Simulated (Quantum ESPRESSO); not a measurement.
# Mg2SO (invented, alpha-NaFeO2 type): band edges, effective masses and transport, part 5 of 6

Wanted: the gap, valleys, effective masses and constant-relaxation-time transport of Mg2SO (invented, alpha-NaFeO2 type).

Quantum ESPRESSO 7.5; DFT PBE, scalar-relativistic, plane waves, GBRV ultrasoft pseudopotentials.

So far, gap on the ground-state mesh (eV): step 2 (a first look on a coarse mesh) 3.13; step 3 (relaxation) 0.966. The relaxed cell has a = 3.365, c = 16.636 Å (conventional setting).

## 6. Bands along a path

Eigenvalues along a path through the zone show the dispersion between the points of the mesh.

A path through the symmetry points, for the eye.

bands.in reads:

```
&control
  verbosity = 'high'
   calculation = 'bands'
   prefix = 'x'
   outdir = './tmp'
   pseudo_dir = './pseudo'
/
&system
  nbnd = 26
   ibrav = 0
   nat = 4
   ntyp = 3
   ecutwfc = 45.0
   ecutrho = 270.0
   occupations = 'fixed'
/
&electrons
  diago_full_acc = .true.
  diago_thr_init = 1.0d-9
   conv_thr = 1.0d-12
   mixing_beta = 0.7
   electron_maxstep = 100
/
ATOMIC_SPECIES
 O      15.9990  O.upf
 S      32.0600  S.upf
 Mg     24.3050  Mg.upf
CELL_PARAMETERS angstrom
     1.682589007    0.971443216    5.545207388
    -1.682589007    0.971443216    5.545207388
     0.000000000   -1.942886432    5.545207388
ATOMIC_POSITIONS crystal
 O      0.000000000   0.000000000   0.000000000
 S      0.500000000   0.500000000   0.500000000
 Mg     0.261461713   0.261461713   0.261461713
 Mg     0.738538287   0.738538287   0.738538287
K_POINTS crystal
 59
   0.000000000  0.000000000  0.000000000 1
   0.062500000  0.062500000  0.062500000 1
   0.125000000  0.125000000  0.125000000 1
   0.187500000  0.187500000  0.187500000 1
   0.250000000  0.250000000  0.250000000 1
   0.312500000  0.312500000  0.312500000 1
   0.375000000  0.375000000  0.375000000 1
   0.437500000  0.437500000  0.437500000 1
      [... 51 more points cut here ...]
```

Launch:

```console
> OMP_NUM_THREADS=1 mpirun -n 4 pw.x -nk 4 -in bands.in > bands.out
```

The log of the run:

```text
[banner, memory and clock lines left out]
Program PWSCF v.7.5

     Atomic positions and unit cell read from directory:
     ./tmp/x.save/

     Message from routine setup:
     using ibrav=0 with symmetry is DISCOURAGED, use correct ibrav instead

     G-vector sticks info

     bravais-lattice index     =            0
     lattice parameter (alat)  =      11.1035  a.u.
     unit-cell volume          =     366.9958 (a.u.)^3
     number of atoms/cell      =            4
     number of atomic types    =            3
     number of electrons       =        32.00
     number of Kohn-Sham states=           26
     kinetic-energy cutoff     =      45.0000  Ry
     charge density cutoff     =     270.0000  Ry
     Exchange-correlation=  SLA  PW   PBX  PBC
                           (   1   4   3   4   0   0   0)

     celldm(1)=  11.103509  celldm(2)=   0.000000  celldm(3)=   0.000000
     celldm(4)=   0.000000  celldm(5)=   0.000000  celldm(6)=   0.000000

     crystal axes: (cart. coord. in units of alat)
               a(1) = (   0.286363   0.165332   0.943749 )
               a(2) = (  -0.286363   0.165332   0.943749 )
               a(3) = (   0.000000  -0.330663   0.943749 )

     reciprocal axes: (cart. coord. in units 2 pi/alat)
               b(1) = (  1.746037  1.008075  0.353201 )
               b(2) = ( -1.746037  1.008075  0.353201 )
               b(3) = (  0.000000 -2.016149  0.353201 )

     PseudoPot. # 1 for O  read from file:
     ./pseudo/O.upf
     Pseudo is Ultrasoft + core correction, Zval =  6.0
     Using radial grid of  737 points,  5 beta functions with:
                l(1) =   0
                l(2) =   0
                l(3) =   1
                l(4) =   1
                l(5) =   2
     Q(r) pseudized with  8 coefficients,  rinner =    0.900   0.900   0.900
                                                       0.900   0.900

     PseudoPot. # 2 for S  read from file:
     ./pseudo/S.upf
     Pseudo is Ultrasoft + core correction, Zval =  6.0
     Using radial grid of  907 points,  6 beta functions with:
                l(1) =   0
                l(2) =   0
                l(3) =   1
                l(4) =   1
                l(5) =   2
                l(6) =   2
     Q(r) pseudized with  8 coefficients,  rinner =    1.300   1.300   1.300
                                                       1.300   1.300

     PseudoPot. # 3 for Mg read from file:
     ./pseudo/Mg.upf
     Pseudo is Ultrasoft, Zval = 10.0
     Using radial grid of  821 points,  7 beta functions with:
                l(1) =   0
                l(2) =   0
                l(3) =   0
                l(4) =   1
                l(5) =   1
                l(6) =   2
                l(7) =   2
     Q(r) pseudized with  8 coefficients,  rinner =    1.200   1.200   1.200
                                                       1.200   1.200

     atomic species   valence    mass     pseudopotential
     O                 6.00    15.99900     O ( 1.00)
     S                 6.00    32.06000     S ( 1.00)
     Mg               10.00    24.30500     Mg( 1.00)

     12 Sym. Ops., with inversion, found

   Cartesian axes

     site n.     atom                  positions (alat units)
         1        O      tau(   1) = (   0.0000000   0.0000000   0.0000000  )
         2        S      tau(   2) = (   0.0000000   0.0000000   1.4156232  )
         3        Mg     tau(   3) = (  -0.0000000   0.0000000   0.7402625  )
         4        Mg     tau(   4) = (  -0.0000000  -0.0000000   2.0909838  )

   Crystallographic axes

     site n.     atom                  positions (cryst. coord.)
         1        O      tau(   1) = (  0.0000000  0.0000000  0.0000000  )
         2        S      tau(   2) = (  0.5000000  0.5000000  0.5000000  )
         3        Mg     tau(   3) = (  0.2614617  0.2614617  0.2614617  )
         4        Mg     tau(   4) = (  0.7385383  0.7385383  0.7385383  )

     number of k points=    59
                       cart. coord. in units 2pi/alat
        k(    1) = (   0.0000000   0.0000000   0.0000000), wk =   0.0338983
        k(    2) = (   0.0000000   0.0000000   0.0662253), wk =   0.0338983
        k(    3) = (   0.0000000   0.0000000   0.1324505), wk =   0.0338983
        k(    4) = (   0.0000000  -0.0000000   0.1986758), wk =   0.0338983
        k(    5) = (   0.0000000   0.0000000   0.2649010), wk =   0.0338983
        k(    6) = (   0.0000000   0.0000000   0.3311263), wk =   0.0338983
        [...]

                       cryst. coord.
        k(    1) = (   0.0000000   0.0000000   0.0000000), wk =   0.0338983
        k(    2) = (   0.0625000   0.0625000   0.0625000), wk =   0.0338983
        k(    3) = (   0.1250000   0.1250000   0.1250000), wk =   0.0338983
        k(    4) = (   0.1875000   0.1875000   0.1875000), wk =   0.0338983
        k(    5) = (   0.2500000   0.2500000   0.2500000), wk =   0.0338983
        k(    6) = (   0.3125000   0.3125000   0.3125000), wk =   0.0338983
        [...]

     Dense  grid:    27511 G-vectors     FFT dimensions: (  60,  60,  60)

     Smooth grid:    14985 G-vectors     FFT dimensions: (  48,  48,  48)

     Dynamical RAM for                 wfc:       0.74 MB

     Dynamical RAM for     wfc (w. buffer):       0.74 MB

     Dynamical RAM for           str. fact:       1.26 MB

     Dynamical RAM for           local pot:       0.00 MB

     Dynamical RAM for          nlocal pot:       1.97 MB

     Dynamical RAM for                qrad:       5.28 MB

     Dynamical RAM for          rho,v,vnew:       6.20 MB

     Dynamical RAM for           G-vectors:       1.69 MB

     Dynamical RAM for          h,s,v(r/c):       0.12 MB

     Dynamical RAM for          <psi|beta>:       0.03 MB

     Dynamical RAM for                 psi:       1.48 MB

     Dynamical RAM for                hpsi:       1.48 MB

     Dynamical RAM for                spsi:       1.48 MB

     Dynamical RAM for      wfcinit/wfcrot:       1.50 MB

     Dynamical RAM for           addusdens:      22.04 MB

     Check: negative core charge=   -0.000002

     The potential is recalculated from file :
     ./tmp/x.save/charge-density

     Starting wfcs are   18 randomized atomic wfcs +    8 random wfcs

     Band Structure Calculation
     Davidson diagonalization with overlap

     Computing kpt #:     1  of    15 on this pool

     Computing kpt #:     2  of    15 on this pool

     Computing kpt #:     3  of    15 on this pool

     Computing kpt #:     4  of    15 on this pool

     Computing kpt #:     5  of    15 on this pool

     Computing kpt #:     6  of    15 on this pool

     Computing kpt #:     7  of    15 on this pool

     Computing kpt #:     8  of    15 on this pool

     Computing kpt #:     9  of    15 on this pool

     Computing kpt #:    10  of    15 on this pool

     Computing kpt #:    11  of    15 on this pool

     Computing kpt #:    12  of    15 on this pool

     Computing kpt #:    13  of    15 on this pool

     Computing kpt #:    14  of    15 on this pool

     Computing kpt #:    15  of    15 on this pool

     ethr =  1.00E-09,  avg # of iterations = 30.7

     End of band structure calculation

          k = 0.0000 0.0000 0.0000 (  1889 PWs)   bands (ev):

   -67.2844 -67.2817 -34.0750 -34.0487 -34.0449 -34.0449 -34.0402 -34.0402
   -10.0250  -5.1260   2.0341   5.1382   5.1382   6.4270   8.0189   8.0189
     8.9850  13.8852  16.2979  16.2979  17.3480  17.3937  17.3937  18.0867
    20.3968  21.1876

          k = 0.0000 0.0000 0.0662 (  1871 PWs)   bands (ev):

   -67.2844 -67.2817 -34.0748 -34.0488 -34.0449 -34.0449 -34.0402 -34.0402
   -10.0241  -5.1313   2.0648   5.1388   5.1388   6.3398   8.0169   8.0169
     9.0720  13.8914  16.3054  16.3054  17.0592  17.4195  17.4195  18.2749
    20.4677  21.0906

          k = 0.0000 0.0000 0.1325 (  1877 PWs)   bands (ev):

   -67.2843 -67.2818 -34.0745 -34.0492 -34.0448 -34.0448 -34.0403 -34.0403
   -10.0213  -5.1465   2.1557   5.1403   5.1403   6.1082   8.0113   8.0113
     9.3024  13.9092  16.3268  16.3268  16.5344  17.4961  17.4961  18.5095
    20.6462  20.8438

          k = 0.0000-0.0000 0.1987 (  1874 PWs)   bands (ev):

   -67.2843 -67.2818 -34.0739 -34.0497 -34.0448 -34.0448 -34.0403 -34.0403
   -10.0171  -5.1690   2.3031   5.1426   5.1426   5.7884   8.0030   8.0030
     9.6182  13.9363  15.9722  16.3597  16.3597  17.6216  17.6216  18.6389
    20.5215  20.5215

     [... levels at further points cut ...]
          k = 0.0000 0.0000 0.0000 (  1889 PWs)   bands (ev):

   -67.2844 -67.2817 -34.0750 -34.0487 -34.0449 -34.0449 -34.0402 -34.0402
   -10.0250  -5.1260   2.0341   5.1382   5.1382   6.4270   8.0189   8.0189
     8.9850  13.8852  16.2979  16.2979  17.3480  17.3937  17.3937  18.0867
    20.3968  21.1876

     XML data file, pseudopotentials, collected wavefunctions
```

It took 17 s on 4 MPI ranks of Arm Neoverse V1, shared host; peak memory 0.08 GiB; 67 s of CPU time.

Electronic bands along the path, in eV, zero at the Fermi or highest occupied level of the dense run; v1 is the highest filled band, c1 the lowest empty one:

```tsv
point	v4	v3	v2	v1	c1	c2	c3
Γ	-2.88	-1.59	0.00	0.00	0.97	5.87	8.28
halfway	-2.87	-2.59	-0.03	-0.03	1.95	5.95	7.41
T	-2.87	-2.87	-0.05	-0.05	2.94	6.00	6.14
halfway	-3.33	-2.82	-2.33	-1.18	4.41	5.64	6.46
H2	-4.25	-3.65	-2.73	-2.29	4.44	5.57	5.65
jump to H0	-4.25	-3.65	-2.73	-2.29	4.44	5.57	5.65
halfway	-4.11	-3.73	-2.69	-2.34	4.94	6.10	6.16
L	-3.55	-3.34	-3.17	-1.26	4.42	5.39	5.42
halfway	-3.12	-2.91	-1.99	-0.71	3.09	5.71	6.53
Γ	-2.88	-1.59	0.00	0.00	0.97	5.87	8.28
halfway	-3.42	-3.31	-2.12	-1.26	3.55	5.66	7.48
S0	-4.50	-3.65	-2.77	-2.31	4.54	5.53	5.68
jump to S2	-4.50	-3.65	-2.77	-2.31	4.54	5.53	5.68
halfway	-3.90	-2.87	-2.20	-2.05	3.44	4.96	6.31
F	-3.40	-2.96	-1.92	-1.14	2.91	4.56	4.71
halfway	-3.15	-2.96	-1.78	-0.65	2.98	5.55	6.38
Γ	-2.88	-1.59	0.00	0.00	0.97	5.87	8.28
```

The electronic bands as a text plot (rows in eV, shown from -6.0 to 4.7 only; labels by their first letter):

```
    4.5 |         +++  +    +++++            ++   +   +++
    4.0 |        +   ++          +                 +
    3.6 |       +                           +       +
    3.1 |     ++                  +                  ++ +++++
    2.7 |   ++                             +           +
    2.3 |                          +                         +
    1.8 |  +                        +    ++                   +
    1.4 | +                          ++ +                      +
    0.9 |+                             +                        +
    0.5 |
    0.0 |*******                     ****                      **
   -0.4 |     ***                  **** ***                *****
   -0.9 |       **               ** *      *             **   *
   -1.3 |         *          ****        ** *         ***
   -1.8 |**      * **       *     ********** ***     ************
   -2.2 |         *  **** **     *         **   ******       *
   -2.7 |*****    **********    *      *     **   ***           *
   -3.1 |     *****   *     *********** *****  *** * ***********
   -3.6 |   **     *** *  ****   *  *    ** ***   *  **** *   *
   -4.0 |     *****   * ****  **   *       * *****  *        *
   -4.4 |     **   **  **       ***         ****  **      ***
   -4.9 |   **  **   *************          ********     *
   -5.3 |  *      ******   *****  **       *      ******* ****
   -5.8 |**                         *******         ******    ***
         Γ   T        H|H    L         Γ         S|S   F        Γ
```

On this path the gap is direct, 0.97 eV, with the valence top at Γ and the conduction bottom at Γ.

(Continued in part 6 of 6.)

[Launcher and loader lines and one remark on files are left out of these logs.]

[Logs are printed without paths, hosts, clocks, repeated set-up lines and the standing remarks that a program may print on its own settings, such as how far it seeks lower states.]

[Hosts, paths, dates, database ids (printed as entryN), source tags and the programs' standing remarks are cut or masked in the printed files.]
